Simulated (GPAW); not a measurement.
# Screening of a field by 1T-NbTe2 monolayer

Wanted: the out-of-plane polarisability of 1T-NbTe2 monolayer.

Calculated with GPAW 26.7.0; GPAW, PAW setups; layer in a repeated cell with vacuum, relaxation of atoms and in-plane cell, in the first sound run; inputs show where later runs differ.

Report form: the programs' logs are mostly left out.

### Step 1. Set-up

The cell holds 3 atoms: 2 Te and 1 Nb. Cell: a = 4.108 Å, b = 4.108 Å, c = 17.254 Å, α = 90.0°, β = 90.0°, γ = 120.0°. Vacuum lies along c.

### Step 2. Relaxing the atoms

Forces are removed first; all later runs use this geometry.

File run.py:

```python
import json
import numpy as np
from ase import Atoms
from ase.filters import FrechetCellFilter
from ase.optimize import BFGS
from gpaw import GPAW, PW

slab = Atoms(
    ['Te', 'Nb', 'Te'],
    positions=[
        [2.05386, 1.18580, 7.00000],
        [0.00000, 0.00000, 8.62693],
        [-0.00000, 2.37160, 10.25386]],
    cell=[[4.10773, 0.0, 0.0], [-2.05386, 3.5574, 0.0], [0.0, 0.0, 17.2539]],
    pbc=[True, True, True])

slab.calc = GPAW(mode=PW(600), xc='PBE', kpts={'size': (9, 9, 1), 'gamma': True},
                 occupations={'name': 'fermi-dirac', 'width': 0.05}, nbands='160%',
                 convergence={'density': 1e-05}, maxiter=200,
                 symmetry={'tolerance': 1e-3}, txt='slab.txt')
result = {}
# The in-plane cell is free; stress needs a cell that repeats along all three vectors
path = []
opt = BFGS(FrechetCellFilter(slab, mask=[1, 1, 0, 0, 0, 1]), maxstep=0.2)
opt.attach(lambda: path.append((slab.get_potential_energy(), slab.positions.tolist(), slab.get_forces().tolist())))
result['relaxed'] = bool(opt.run(fmax=0.02, steps=45))
result['path'] = path
result['cell'] = slab.cell.tolist()
print('in-plane lattice', slab.cell.cellpar().round(4)[[0, 1, 5]])
energy = slab.get_potential_energy()
fermi = slab.calc.get_fermi_level()
v = slab.calc.get_electrostatic_potential().mean((0, 1)) - fermi
n = slab.calc.get_pseudo_density().mean((0, 1))
L = slab.cell[2, 2]
z = np.arange(len(v)) * L / len(v)
low, high = slab.positions[:, 2].min(), slab.positions[:, 2].max()
below, above = np.interp([low - 4.8, high + 4.8], z, v)
slopes = [np.interp(x, z, np.gradient(v, z)) for x in (low - 4.8, high + 4.8)]
eps = np.array([[slab.calc.get_eigenvalues(k, s) for k in range(len(slab.calc.get_ibz_k_points()))]
                for s in range(slab.calc.get_number_of_spins())]) - fermi
top, bottom = eps[eps < 0].max(), eps[eps > 0].min()
dipole = slab.get_dipole_moment()[2]
print(f'energy {energy:.4f} eV, Fermi level {fermi:.4f} eV, dipole {dipole:.5f} e A')
print(f'potential 4.8 A off the faces, from the Fermi level: lower {below:.4f} eV, upper {above:.4f} eV')
print(f'slope of the potential there: lower {slopes[0]:.5f}, upper {slopes[1]:.5f} eV/A')
print(f'nearest levels on the mesh: {top:.4f} and {bottom:.4f} eV')
print('magnetic moment', round(slab.get_magnetic_moment(), 3))
result.update(energy=energy, fermi=fermi, dipole=dipole, below=below, above=above, slopes=slopes, edges=[top, bottom],
              z=z.tolist(), v=v.tolist(), n=n.tolist(), positions=slab.positions.tolist(),
              forces=slab.get_forces(apply_constraint=False).tolist(), moments=slab.get_magnetic_moments().tolist())
json.dump(result, open('result.json', 'w'))
```

Started as:

```
OMP_NUM_THREADS=1 OPENBLAS_NUM_THREADS=1 python run.py
```

Wall time 3.8 min (1 thread of Intel Xeon Platinum 8375C at 2.90GHz (Ice Lake), shared host); peak memory 0.31 GiB.

Numbers from this step:

```
dipole along the normal                    : -9.71e-4 e·Å
levels nearest the Fermi level on the mesh : -0.04743, 0.02028 eV from the Fermi level
```

Table of electrostatic potential energy of an electron (without an applied field's), less the Fermi level, planar mean by z:

z (Å), electrostatic potential energy of an electron (without an applied field's), less the Fermi level, planar mean (eV) and a bar from the least value:
```
      0.0        4.6 ##############################
      0.5        4.6 ##############################
      1.0        4.6 ##############################
      1.5        4.6 ##############################
      2.0        4.6 ##############################
      2.5        4.6 ##############################
      3.0        4.6 ##############################
      3.5        4.6 ##############################
      4.0        4.6 ##############################
      4.5        4.5 ##############################
      5.0        4.2 #############################
      5.5        2.8 ############################
      6.0       -2.2 #####################
      6.5      -15.0 #####
      7.0      -16.2 ####
      7.5       -5.1 ##################
      8.0       -6.2 ################
      8.5      -15.9 ####
      9.0      -11.4 ##########
      9.5       -3.9 ###################
     10.0       -9.7 ############
     10.5      -19.1 
     11.0       -8.0 ##############
     11.5        1.0 #########################
     12.0        3.7 #############################
     12.5        4.4 ##############################
     13.0        4.5 ##############################
     13.5        4.6 ##############################
     14.0        4.6 ##############################
     14.5        4.6 ##############################
     15.0        4.6 ##############################
     15.5        4.6 ##############################
     16.0        4.6 ##############################
     16.5        4.6 ##############################
     17.0        4.6 ##############################
```

The pseudo valence density, planar mean oscillates, so the rows of the table below give means over windows of 1 Å about each position, cut where the curve ends. Its maxima inside the range that stand out by 2 % of the span (Å: e/Å³): 6.3: 0.273, 7.4: 0.347, 8.6: 1.05, 9.9: 0.347, 10.9: 0.273. Its minima: 6.7: 0.110, 7.7: 0.324, 9.5: 0.324, 10.6: 0.110.

Table of pseudo valence density, planar mean by z; means over each step:

```
z (Å)  pseudo valence density, planar mean (e/Å³)
    2                                      7.5e-6
    3                                      1.1e-4
    4                                     0.00166
    5                                      0.0265
    6                                       0.196
    7                                       0.229
    8                                       0.506
    9                                       0.673
   10                                       0.275
   11                                       0.207
   12                                      0.0515
   13                                     0.00326
   14                                      2.1e-4
   15                                      1.5e-5
```

The relaxation lowered the energy of the cell by 0.612 eV (energies extrapolated to zero smearing; the optimiser's log prints free energies). The largest force left on a free atom is 0.0016 eV/Å.

### Step 3. Plane waves, PBE

The work function is the vacuum plateau of the electrostatic potential less the Fermi level; a dipole layer lets the two faces have plateaus of their own.

This step: GPAW, PAW setups; slab in vacuum (GPAW 26.7.0).

The cell differs from the one that the last finished run ended in (c 17.254 → 17.719 Å).

run.py, as its differences from that of step 2:

```diff
@@ -3,4 +3,2 @@
 from ase import Atoms
-from ase.filters import FrechetCellFilter
-from ase.optimize import BFGS
 from gpaw import GPAW, PW
@@ -10,21 +8,14 @@
     positions=[
-        [2.05386, 1.18580, 7.00000],
-        [0.00000, 0.00000, 8.62693],
-        [-0.00000, 2.37160, 10.25386]],
-    cell=[[4.10773, 0.0, 0.0], [-2.05386, 3.5574, 0.0], [0.0, 0.0, 17.2539]],
-    pbc=[True, True, True])
+        [1.82342, 1.05275, 7.00000],
+        [0.00000, -0.00000, 8.85944],
+        [0.00000, 2.10551, 10.71889]],
+    cell=[[3.64684, 0.0, 0.0], [-1.82342, 3.15826, 0.0], [0.0, 0.0, 17.7189]],
+    pbc=[True, True, False])
 
-slab.calc = GPAW(mode=PW(600), xc='PBE', kpts={'size': (9, 9, 1), 'gamma': True},
+slab.calc = GPAW(mode=PW(400), xc='PBE', kpts={'size': (9, 9, 1), 'gamma': True},
                  occupations={'name': 'fermi-dirac', 'width': 0.05}, nbands='160%',
                  convergence={'density': 1e-05}, maxiter=200,
+                 poissonsolver={'dipolelayer': 'xy'},
                  symmetry={'tolerance': 1e-3}, txt='slab.txt')
 result = {}
-# The in-plane cell is free; stress needs a cell that repeats along all three vectors
-path = []
-opt = BFGS(FrechetCellFilter(slab, mask=[1, 1, 0, 0, 0, 1]), maxstep=0.2)
-opt.attach(lambda: path.append((slab.get_potential_energy(), slab.positions.tolist(), slab.get_forces().tolist())))
-result['relaxed'] = bool(opt.run(fmax=0.02, steps=45))
-result['path'] = path
-result['cell'] = slab.cell.tolist()
-print('in-plane lattice', slab.cell.cellpar().round(4)[[0, 1, 5]])
 energy = slab.get_potential_energy()
```

It took 15 s on 1 thread; peak memory 0.19 GiB.

Numbers from this step:

| Property | Result |
| --- | --- |
| dipole along the normal | -6.62e-4 e·Å |
| levels nearest the Fermi level on the mesh | -0.04760, 0.02036 eV from the Fermi level |
| upper work function | 4.605 eV |
| lower work function | 4.603 eV |

The electrostatic potential energy of an electron (without an applied field's), less the Fermi level, planar mean by z:

| z (Å) | electrostatic potential energy of an electron (without an applied field's), less the Fermi level, planar mean (eV) |
| --- | --- |
| 0 | 4.60 |
| 1 | 4.60 |
| 2 | 4.60 |
| 3 | 4.60 |
| 4 | 4.59 |
| 5 | 4.37 |
| 6 | 0.894 |
| 7 | -19.1 |
| 8 | -3.98 |
| 9 | -15.7 |
| 10 | -5.25 |
| 11 | -14.7 |
| 12 | 2.88 |
| 13 | 4.50 |
| 14 | 4.60 |
| 15 | 4.60 |
| 16 | 4.61 |
| 17 | 4.61 |

Table of pseudo valence density, planar mean by z:

```csv
z (Å),"pseudo valence density, planar mean (e/Å³)"
0.00,0
0.42,0
0.84,0
1.48,0
1.90,2.0e-6
2.32,6.6e-6
2.74,2.0e-5
3.38,1.1e-4
3.80,3.5e-4
4.22,0.00112
4.64,0.00361
5.27,0.0214
5.70,0.0668
6.12,0.181
6.54,0.279
7.17,0.171
7.59,0.348
8.02,0.328
8.44,0.584
9.07,0.883
9.49,0.395
9.91,0.329
10.34,0.304
10.97,0.195
11.39,0.255
11.81,0.113
12.23,0.0382
12.87,0.00654
13.29,0.00200
13.71,6.3e-4
14.13,2.0e-4
14.77,3.7e-5
15.19,1.2e-5
15.61,4.3e-6
16.03,1.7e-6
16.66,0
17.09,0
17.51,0
```

The potential is flat to 2.7e-4 eV/Å where it is read, so the vacuum is wide enough.

### Step 4. In a field

A uniform field along the normal polarises the slab; the atoms stay fixed, so this is the electronic response alone.

run.py, as its differences from that of step 3:

```diff
@@ -4,2 +4,3 @@
 from gpaw import GPAW, PW
+from gpaw.external import ConstantElectricField
 
@@ -18,2 +19,3 @@
                  poissonsolver={'dipolelayer': 'xy'},
+                 external=ConstantElectricField(-0.2, [0, 0, 1]),
                  symmetry={'tolerance': 1e-3}, txt='slab.txt')
```

Run time: 46 s. Hardware: 1 thread; peak memory 0.25 GiB.

This step gave:

* dipole along the normal: -0.08124 e·Å
* levels nearest the Fermi level on the mesh: -0.04752, 0.02036 eV from the Fermi level
* potential below the slab, the applied field's own ramp left out: 3.969 eV from the Fermi level
* potential above the slab, the applied field's own ramp left out: 5.246 eV from the Fermi level

The electrostatic potential energy of an electron (without an applied field's), less the Fermi level, planar mean by z:

z (Å), electrostatic potential energy of an electron (without an applied field's), less the Fermi level, planar mean (eV) and a bar from the least value:
```
        0        4.6 #############################
        1        4.0 ############################
        2        4.0 ############################
        3        4.0 ############################
        4        4.0 ############################
        5        3.8 ############################
        6        0.4 ########################
        7      -19.5 
        8       -4.1 ###################
        9      -15.7 #####
       10       -5.0 ##################
       11      -14.2 ######
       12        3.4 ############################
       13        5.1 ##############################
       14        5.2 ##############################
       15        5.2 ##############################
       16        5.2 ##############################
       17        5.2 ##############################
```

The dipole is now -0.0812 e Å, against -6.6e-4 in the run without a field.

### Step 5. In a field

run.py, as its differences from that of step 4:

```diff
@@ -19,3 +19,3 @@
                  poissonsolver={'dipolelayer': 'xy'},
-                 external=ConstantElectricField(-0.2, [0, 0, 1]),
+                 external=ConstantElectricField(-0.1, [0, 0, 1]),
                  symmetry={'tolerance': 1e-3}, txt='slab.txt')
```

Wall time 44 s (1 thread); peak memory 0.26 GiB.

Numbers from this step:

| Item | Value |
| --- | --- |
| dipole along the normal | -0.04060 e·Å |
| levels nearest the Fermi level on the mesh | -0.04758, 0.02036 eV from the Fermi level |
| potential below the slab, the applied field's own ramp left out | 4.286 eV from the Fermi level |
| potential above the slab, the applied field's own ramp left out | 4.924 eV from the Fermi level |

The electrostatic potential energy of an electron (without an applied field's), less the Fermi level, planar mean by z:

z (Å), electrostatic potential energy of an electron (without an applied field's), less the Fermi level, planar mean (eV) and a bar from the least value:
```
      0.0        4.6 ##############################
      0.5        4.3 #############################
      1.0        4.3 #############################
      1.5        4.3 #############################
      2.0        4.3 #############################
      2.5        4.3 #############################
      3.0        4.3 #############################
      3.5        4.3 #############################
      4.0        4.3 #############################
      4.5        4.2 #############################
      5.0        4.1 #############################
      5.5        3.4 ############################
      6.0        0.6 #########################
      6.5       -8.6 #############
      7.0      -19.3 
      7.5       -9.5 ############
      8.0       -4.1 ###################
      8.5      -11.7 #########
      9.0      -15.7 ####
      9.5       -6.0 ################
     10.0       -5.1 ##################
     10.5      -16.3 ####
     11.0      -14.4 ######
     11.5       -1.7 ######################
     12.0        3.2 ############################
     12.5        4.5 #############################
     13.0        4.8 ##############################
     13.5        4.9 ##############################
     14.0        4.9 ##############################
     14.5        4.9 ##############################
     15.0        4.9 ##############################
     15.5        4.9 ##############################
     16.0        4.9 ##############################
     16.5        4.9 ##############################
     17.0        4.9 ##############################
     17.5        4.8 ##############################
```

The dipole is now -0.0406 e Å, against -6.6e-4 in the run without a field.

### Step 6. Field on

run.py, as its differences from that of step 5:

```diff
@@ -19,3 +19,3 @@
                  poissonsolver={'dipolelayer': 'xy'},
-                 external=ConstantElectricField(-0.1, [0, 0, 1]),
+                 external=ConstantElectricField(-0.05, [0, 0, 1]),
                  symmetry={'tolerance': 1e-3}, txt='slab.txt')
```

The job ended after 47 s (1 thread; peak memory 0.25 GiB).

Table of electrostatic potential energy of an electron (without an applied field's), less the Fermi level, planar mean by z:

```csv
z (Å),"electrostatic potential energy of an electron (without an applied field's), less the Fermi level, planar mean (eV)"
0.0,4.60
0.5,4.44
1.0,4.44
1.5,4.44
2.0,4.44
2.5,4.44
3.0,4.44
3.5,4.44
4.0,4.43
4.5,4.39
5.0,4.22
5.5,3.52
6.0,0.762
6.5,-8.48
7.0,-19.2
7.5,-9.39
8.0,-4.02
8.5,-11.7
9.0,-15.7
9.5,-6.00
10.0,-5.20
10.5,-16.4
11.0,-14.5
11.5,-1.87
12.0,3.02
12.5,4.33
13.0,4.65
13.5,4.74
14.0,4.76
14.5,4.76
15.0,4.76
15.5,4.76
16.0,4.76
16.5,4.76
17.0,4.76
17.5,4.70
```

### Step 7. In a field

run.py, as its differences from that of step 6:

```diff
@@ -19,3 +19,3 @@
                  poissonsolver={'dipolelayer': 'xy'},
-                 external=ConstantElectricField(-0.05, [0, 0, 1]),
+                 external=ConstantElectricField(0.05, [0, 0, 1]),
                  symmetry={'tolerance': 1e-3}, txt='slab.txt')
```

It took 46 s on 1 thread; peak memory 0.25 GiB.

(Continued in part 2 of 2.)

[Logs are printed without paths, hosts, clocks, repeated set-up lines and the standing remarks that a program may print on its own settings, such as how far it seeks lower states.]

[Hosts, paths, dates, database ids (printed as entryN), source tags and the programs' standing remarks are cut or masked in the printed files.]
